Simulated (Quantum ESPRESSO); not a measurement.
# Pt(100) under a row of overlayers, part 3 of 12

Which overlayers raise and which lower the work function of Pt(100), and does electronegativity predict it?

Quantum ESPRESSO 7.5; plane-wave DFT, PBE, GBRV ultrasoft pseudopotentials.

So far. Step 4 (Self-consistent run, clean face): Inside the slab this potential holds the local part of the pseudopotentials, which can be repulsive at the nuclei; only its value in the vacuum has a meaning of its own. Step 5 (Projected density of states, clean face): The atomic orbitals miss 0.1 % of the occupied states; for empty states the projections can miss much more.

**6. Relaxation with pw.x, Cu overlayer**

System of this step: Pt(100), 5 layers, one monolayer of Cu on top sites. The cell holds 6 atoms: 5 Pt and 1 Cu. Its edges and angles: a = 2.772 Å, b = 2.772 Å, c = 26.840 Å, α = 90.0°, β = 90.0°, γ = 90.0°. It derives from Pt. Vacuum lies along c.

Input file Cu.relax.in:

```
&control
  prefix = 'Cu.relax'
  outdir = './out'
  pseudo_dir = './pseudo'
  nstep = 40
  forc_conv_thr = 0.001
  calculation = 'relax'
/
&system
  ibrav = 0
  nat = 6
  ntyp = 2
  ecutwfc = 40
  ecutrho = 200
  occupations = 'smearing'
  smearing = 'mv'
  degauss = 0.02
/
&electrons
  conv_thr = 1e-07
  mixing_beta = 0.4
  electron_maxstep = 120
  mixing_mode = 'local-TF'
/
&ions
/
ATOMIC_SPECIES
  Pt  195.0840  pt_pbe_v1.4.uspp.F.UPF
  Cu  63.5460  cu_pbe_v1.2.uspp.F.UPF
CELL_PARAMETERS angstrom
  2.77185858225127 0.00000000000000 0.00000000000000
  0.00000000000000 2.77185858225127 0.00000000000000
  0.00000000000000 0.00000000000000 26.84000000000000
ATOMIC_POSITIONS crystal
  Pt  0.000000000000 0.000000000000 0.309239940387 0 0 0
  Pt  0.500000000000 0.500000000000 0.382265275708 0 0 0
  Pt  0.000000000000 0.000000000000 0.455290611028 0 0 0
  Pt  0.500000000000 0.500000000000 0.528315946349
  Pt  0.000000000000 0.000000000000 0.601341281669
  Cu  0.000000000000 0.000000000000 0.701192250373
K_POINTS automatic
  10 10 1 0 0 0
```

Command:

```sh
> OMP_NUM_THREADS=1 mpirun -n 4 pw.x -nk 4 -in Cu.relax.in > Cu.relax.out
```

Output:

```text
[banner, memory and clock lines left out]
Program PWSCF v.7.5 starts
[...]
Message from routine setup:
[...]
number of electrons       =        99.00
     number of Kohn-Sham states=           60
     kinetic-energy cutoff     =      40.0000  Ry
     charge density cutoff     =     200.0000  Ry
[...]
number of k points=    21  Marzari-Vanderbilt smearing, width (Ry)=  0.0200
[...]
Dense  grid:    66601 G-vectors     FFT dimensions: (  24,  24, 240)
[...]
negative rho (up, down):  9.677E-01 0.000E+00
     Starting wfcs are   73 randomized atomic wfcs
[...]
negative rho (up, down):  1.226E+00 0.000E+00
[...]
estimated scf accuracy    <    3071.48669704 Ry
[...]
negative rho (up, down):  1.342E+00 0.000E+00
[...]
estimated scf accuracy    <     209.54011183 Ry
[...]
negative rho (up, down):  1.318E+00 0.000E+00
[...]
estimated scf accuracy    <      30.63581489 Ry
[...]
negative rho (up, down):  1.241E+00 0.000E+00
[...]
estimated scf accuracy    <       3.79720772 Ry
[...]
negative rho (up, down):  1.137E+00 0.000E+00
[...]
estimated scf accuracy    <       3.81771690 Ry
[...]
negative rho (up, down):  1.101E+00 0.000E+00
[...]
estimated scf accuracy    <       1.72826662 Ry
[...]
negative rho (up, down):  1.101E+00 0.000E+00
[...]
estimated scf accuracy    <      11.97645988 Ry
[...]
negative rho (up, down):  1.094E+00 0.000E+00
[...]
estimated scf accuracy    <      11.25688655 Ry
[...]
negative rho (up, down):  1.045E+00 0.000E+00
[...]
estimated scf accuracy    <       7.41751563 Ry
[...]
negative rho (up, down):  1.032E+00 0.000E+00
[...]
estimated scf accuracy    <       2.80585562 Ry
[...]
negative rho (up, down):  1.000E+00 0.000E+00
[...]
estimated scf accuracy    <       7.49503754 Ry
[...]
negative rho (up, down):  9.823E-01 0.000E+00
[...]
estimated scf accuracy    <      40.49583342 Ry
[...]
negative rho (up, down):  1.011E+00 0.000E+00
[...]
estimated scf accuracy    <       1.30884096 Ry
[...]
negative rho (up, down):  1.020E+00 0.000E+00
[...]
estimated scf accuracy    <       2.33815490 Ry
[...]
negative rho (up, down):  9.841E-01 0.000E+00
[...]
estimated scf accuracy    <       2.26642843 Ry
[...]
negative rho (up, down):  9.534E-01 0.000E+00
[...]
estimated scf accuracy    <       2.90741896 Ry
[...]
negative rho (up, down):  9.665E-01 0.000E+00
[...]
estimated scf accuracy    <       1.16085939 Ry
[...]
negative rho (up, down):  8.975E-01 0.000E+00
[...]
estimated scf accuracy    <       0.40886135 Ry
[...]
negative rho (up, down):  9.079E-01 0.000E+00
[...]
estimated scf accuracy    <       0.10210765 Ry
[...]
negative rho (up, down):  8.975E-01 0.000E+00
[...]
estimated scf accuracy    <       0.02584911 Ry
[...]
negative rho (up, down):  8.982E-01 0.000E+00
[...]
estimated scf accuracy    <       0.01776842 Ry
[...]
negative rho (up, down):  9.059E-01 0.000E+00
[...]
estimated scf accuracy    <       0.04080204 Ry
[...]
negative rho (up, down):  9.109E-01 0.000E+00
[...]
estimated scf accuracy    <       0.04794488 Ry
[...]
negative rho (up, down):  8.990E-01 0.000E+00
[...]
estimated scf accuracy    <       0.04528165 Ry
[...]
negative rho (up, down):  9.025E-01 0.000E+00
[...]
estimated scf accuracy    <       0.01760698 Ry
[...]
negative rho (up, down):  8.997E-01 0.000E+00
[...]
estimated scf accuracy    <       0.00054357 Ry
[...]
negative rho (up, down):  8.989E-01 0.000E+00
[...]
estimated scf accuracy    <       0.00040814 Ry
[...]
negative rho (up, down):  8.959E-01 0.000E+00
[...]
estimated scf accuracy    <       0.00027593 Ry
[...]
negative rho (up, down):  8.961E-01 0.000E+00
[...]
estimated scf accuracy    <       0.00003698 Ry
[...]
negative rho (up, down):  8.963E-01 0.000E+00
[...]
estimated scf accuracy    <       0.00000673 Ry
[...]
negative rho (up, down):  8.963E-01 0.000E+00
[...]
estimated scf accuracy    <       0.00000338 Ry
[...]
negative rho (up, down):  8.963E-01 0.000E+00
[...]
estimated scf accuracy    <       0.00000092 Ry
[...]
negative rho (up, down):  8.963E-01 0.000E+00
[...]
estimated scf accuracy    <       0.00000014 Ry
[...]
negative rho (up, down):  8.963E-01 0.000E+00
[...]
estimated scf accuracy    <       0.00000015 Ry
[...]
negative rho (up, down):  8.963E-01 0.000E+00
[...]
the Fermi energy is     6.2149 ev
!    total energy              =   -1457.07279542 Ry
     estimated scf accuracy    <          7.1E-09 Ry
     smearing contrib. (-TS)   =       0.00087664 Ry
     internal energy E=F+TS    =   -1457.07367206 Ry
[...]
one-electron contribution =  -11260.35999525 Ry
     hartree contribution      =    5660.99797705 Ry
     xc contribution           =    -323.12299773 Ry
     ewald contribution        =    4465.41134387 Ry
     convergence has been achieved in  35 iterations
     negative rho (up, down):  8.963E-01 0.000E+00
[...]
Total force =     0.051765     Total SCF correction =     0.000254
[...]
negative rho (up, down):  8.991E-01 0.000E+00
[...]
negative rho (up, down):  8.988E-01 0.000E+00
[...]
estimated scf accuracy    <       0.14769043 Ry
[...]
negative rho (up, down):  8.988E-01 0.000E+00
[...]
estimated scf accuracy    <       0.01698060 Ry
[...]
negative rho (up, down):  8.987E-01 0.000E+00
[...]
estimated scf accuracy    <       0.00778927 Ry
[...]
negative rho (up, down):  8.987E-01 0.000E+00
[...]
estimated scf accuracy    <       0.00177791 Ry
[...]
negative rho (up, down):  8.987E-01 0.000E+00
[...]
estimated scf accuracy    <       0.00014312 Ry
[...]
negative rho (up, down):  8.987E-01 0.000E+00
[...]
estimated scf accuracy    <       0.00002009 Ry
[...]
negative rho (up, down):  8.987E-01 0.000E+00
[...]
estimated scf accuracy    <       0.00000884 Ry
[...]
negative rho (up, down):  8.987E-01 0.000E+00
[...]
estimated scf accuracy    <       0.00000624 Ry
[...]
negative rho (up, down):  8.989E-01 0.000E+00
[...]
estimated scf accuracy    <       0.00000275 Ry
[...]
negative rho (up, down):  8.989E-01 0.000E+00
[...]
estimated scf accuracy    <       0.00000050 Ry
[...]
negative rho (up, down):  8.990E-01 0.000E+00
[...]
estimated scf accuracy    <       0.00000010 Ry
[...]
hartree contribution      =    5664.44928340 Ry
     xc contribution           =    -323.11750583 Ry
     ewald contribution        =    4468.78121944 Ry
     convergence has been achieved in  12 iterations
     negative rho (up, down):  8.990E-01 0.000E+00
[...]
Total force =     0.045970     Total SCF correction =     0.002271
[...]
WARNING: bfgs curvature condition failed, Theta= 0.908
[...]
negative rho (up, down):  8.993E-01 0.000E+00
[...]
negative rho (up, down):  8.990E-01 0.000E+00
[...]
estimated scf accuracy    <       0.24456099 Ry
[...]
negative rho (up, down):  8.989E-01 0.000E+00
[...]
estimated scf accuracy    <       0.02755832 Ry
[...]
negative rho (up, down):  8.988E-01 0.000E+00
[...]
estimated scf accuracy    <       0.01160389 Ry
[...]
negative rho (up, down):  8.987E-01 0.000E+00
[...]
estimated scf accuracy    <       0.00219501 Ry
[...]
negative rho (up, down):  8.987E-01 0.000E+00
[...]
estimated scf accuracy    <       0.00022227 Ry
[...]
negative rho (up, down):  8.987E-01 0.000E+00
[...]
estimated scf accuracy    <       0.00002899 Ry
[...]
negative rho (up, down):  8.988E-01 0.000E+00
[...]
estimated scf accuracy    <       0.00001439 Ry
[...]
negative rho (up, down):  8.988E-01 0.000E+00
[...]
estimated scf accuracy    <       0.00000980 Ry
[...]
negative rho (up, down):  8.990E-01 0.000E+00
[...]
estimated scf accuracy    <       0.00000604 Ry
[...]
negative rho (up, down):  8.990E-01 0.000E+00
[...]
estimated scf accuracy    <       0.00000074 Ry
[...]
negative rho (up, down):  8.991E-01 0.000E+00
[...]
estimated scf accuracy    <       0.00000023 Ry
[...]
negative rho (up, down):  8.991E-01 0.000E+00
[...]
estimated scf accuracy    <       0.00000006 Ry
[...]
negative rho (up, down):  8.991E-01 0.000E+00
[...]
the Fermi energy is     6.2355 ev
!    total energy              =   -1457.07780143 Ry
     estimated scf accuracy    <       0.00000001 Ry
     smearing contrib. (-TS)   =       0.00078187 Ry
     internal energy E=F+TS    =   -1457.07858330 Ry
[...]
one-electron contribution =  -11277.19053836 Ry
     hartree contribution      =    5669.49514197 Ry
     xc contribution           =    -323.11231982 Ry
     ewald contribution        =    4473.72913291 Ry
     convergence has been achieved in  13 iterations
     negative rho (up, down):  8.991E-01 0.000E+00
[...]
Total force =     0.037932     Total SCF correction =     0.000481
[...]
negative rho (up, down):  9.031E-01 0.000E+00
[...]
negative rho (up, down):  9.025E-01 0.000E+00
[...]
estimated scf accuracy    <       0.63689831 Ry
[...]
negative rho (up, down):  9.024E-01 0.000E+00
[...]
estimated scf accuracy    <       0.05988831 Ry
[...]
negative rho (up, down):  9.024E-01 0.000E+00
[...]
estimated scf accuracy    <       0.03107173 Ry
[...]
negative rho (up, down):  9.023E-01 0.000E+00
[...]
estimated scf accuracy    <       0.00513522 Ry
[...]
negative rho (up, down):  9.023E-01 0.000E+00
[...]
estimated scf accuracy    <       0.00054324 Ry
[...]
negative rho (up, down):  9.023E-01 0.000E+00
[...]
estimated scf accuracy    <       0.00008590 Ry
[...]
negative rho (up, down):  9.023E-01 0.000E+00
[...]
estimated scf accuracy    <       0.00004023 Ry
[...]
negative rho (up, down):  9.023E-01 0.000E+00
[...]
estimated scf accuracy    <       0.00002621 Ry
[...]
negative rho (up, down):  9.025E-01 0.000E+00
[...]
estimated scf accuracy    <       0.00002518 Ry
[...]
negative rho (up, down):  9.026E-01 0.000E+00
[...]
estimated scf accuracy    <       0.00000229 Ry
[...]
negative rho (up, down):  9.027E-01 0.000E+00
[...]
estimated scf accuracy    <       0.00000089 Ry
[...]
negative rho (up, down):  9.028E-01 0.000E+00
[...]
estimated scf accuracy    <       0.00000026 Ry
[...]
negative rho (up, down):  9.028E-01 0.000E+00
[...]
estimated scf accuracy    <       0.00000004 Ry
[...]
negative rho (up, down):  9.028E-01 0.000E+00
[...]
the Fermi energy is     6.2544 ev
!    total energy              =   -1457.08073280 Ry
     estimated scf accuracy    <       0.00000001 Ry
     smearing contrib. (-TS)   =       0.00073546 Ry
     internal energy E=F+TS    =   -1457.08146826 Ry
[...]
one-electron contribution =  -11294.93275285 Ry
     hartree contribution      =    5678.43075912 Ry
     xc contribution           =    -323.10690722 Ry
     ewald contribution        =    4482.52743268 Ry
     convergence has been achieved in  14 iterations
     negative rho (up, down):  9.028E-01 0.000E+00
[...]
Total force =     0.025211     Total SCF correction =     0.000950
[...]
negative rho (up, down):  8.981E-01 0.000E+00
[...]
negative rho (up, down):  8.972E-01 0.000E+00
[...]
estimated scf accuracy    <       1.63093280 Ry
[...]
negative rho (up, down):  8.972E-01 0.000E+00
[...]
estimated scf accuracy    <       0.11299371 Ry
[...]
negative rho (up, down):  8.972E-01 0.000E+00
[...]
estimated scf accuracy    <       0.08451209 Ry
[...]
negative rho (up, down):  8.971E-01 0.000E+00
[...]
estimated scf accuracy    <       0.00985126 Ry
[...]
negative rho (up, down):  8.970E-01 0.000E+00
[...]
estimated scf accuracy    <       0.00171848 Ry
[...]
negative rho (up, down):  8.970E-01 0.000E+00
[...]
estimated scf accuracy    <       0.00020659 Ry
[...]
negative rho (up, down):  8.970E-01 0.000E+00
[...]
estimated scf accuracy    <       0.00012971 Ry
[...]
negative rho (up, down):  8.970E-01 0.000E+00
[...]
estimated scf accuracy    <       0.00009816 Ry
[...]
negative rho (up, down):  8.973E-01 0.000E+00
[...]
estimated scf accuracy    <       0.00006385 Ry
[...]
negative rho (up, down):  8.974E-01 0.000E+00
[...]
estimated scf accuracy    <       0.00004544 Ry
[...]
negative rho (up, down):  8.975E-01 0.000E+00
[...]
estimated scf accuracy    <       0.00000604 Ry
[...]
negative rho (up, down):  8.977E-01 0.000E+00
[...]
estimated scf accuracy    <       0.00000097 Ry
[...]
negative rho (up, down):  8.977E-01 0.000E+00
[...]
estimated scf accuracy    <       0.00000020 Ry
[...]
negative rho (up, down):  8.978E-01 0.000E+00
[...]
estimated scf accuracy    <       0.00000007 Ry
[...]
negative rho (up, down):  8.978E-01 0.000E+00
[...]
estimated scf accuracy    <       0.00000003 Ry
[...]
negative rho (up, down):  8.978E-01 0.000E+00
[...]
estimated scf accuracy    <       0.00000002 Ry
[...]
negative rho (up, down):  8.978E-01 0.000E+00
[...]
the Fermi energy is     6.2864 ev
!    total energy              =   -1457.08205279 Ry
     estimated scf accuracy    <          5.5E-09 Ry
     smearing contrib. (-TS)   =       0.00069641 Ry
     internal energy E=F+TS    =   -1457.08274919 Ry
[...]
one-electron contribution =  -11328.24054945 Ry
     hartree contribution      =    5695.18138326 Ry
     xc contribution           =    -323.10610936 Ry
     ewald contribution        =    4499.08252636 Ry
     convergence has been achieved in  17 iterations
     negative rho (up, down):  8.978E-01 0.000E+00
[...]
Total force =     0.019438     Total SCF correction =     0.000345
[...]
negative rho (up, down):  8.970E-01 0.000E+00
[...]
negative rho (up, down):  8.971E-01 0.000E+00
[...]
estimated scf accuracy    <       0.09697427 Ry
[...]
negative rho (up, down):  8.971E-01 0.000E+00
[...]
estimated scf accuracy    <       0.01592563 Ry
[...]
negative rho (up, down):  8.972E-01 0.000E+00
[...]
estimated scf accuracy    <       0.00292842 Ry
[...]
negative rho (up, down):  8.973E-01 0.000E+00
[...]
estimated scf accuracy    <       0.00100527 Ry
[...]
negative rho (up, down):  8.973E-01 0.000E+00
[...]
```

Wall time 8.6 min (4 MPI ranks of Arm Neoverse V2, shared host); peak memory 0.67 GiB.

Step by step:

| step | energy less that of the first step (eV) | largest force (eV/Å) |
| --- | --- | --- |
| 1 | 0.0000 | 1.0583 |
| 2 | -0.0341 | 0.8745 |
| 3 | -0.0681 | 0.6628 |
| 4 | -0.1080 | 0.4448 |
| 5 | -0.1260 | 0.3806 |
| 6 | -0.1301 | 0.2247 |
| 7 | -0.1315 | 0.1382 |
| 8 | -0.1324 | 0.0510 |
| 9 | -0.1326 | 0.0208 |

The atoms that moved most (Å):

```csv
atom,dx,dy,dz,length
Cu6,0.000,0.000,-0.118,0.118
Pt5,0.000,0.000,0.114,0.114
Pt4,0.000,0.000,0.064,0.064
```

The relaxation lowers the energy by 22 meV an atom. On the free atoms the largest force ends at 0.021 eV/Å.

Numbers from this step:

| Property | Result |
| --- | --- |
| free energy | -19824.6179 eV |
| Fermi energy | 6.279 eV |

(Continued in part 4 of 12.)

[Logs are printed without paths, hosts, clocks, repeated set-up lines and the standing remarks that a program may print on its own settings, such as how far it seeks lower states.]

[Hosts, paths, dates, database ids (printed as entryN), source tags and the programs' standing remarks are cut or masked in the printed files.]

[Maps of the electrostatic potential energy from the unnamed code leave out the sawtooth potential of an applied field or a dipole correction, so their vacuum need not be flat; planar profiles and work functions include it.]
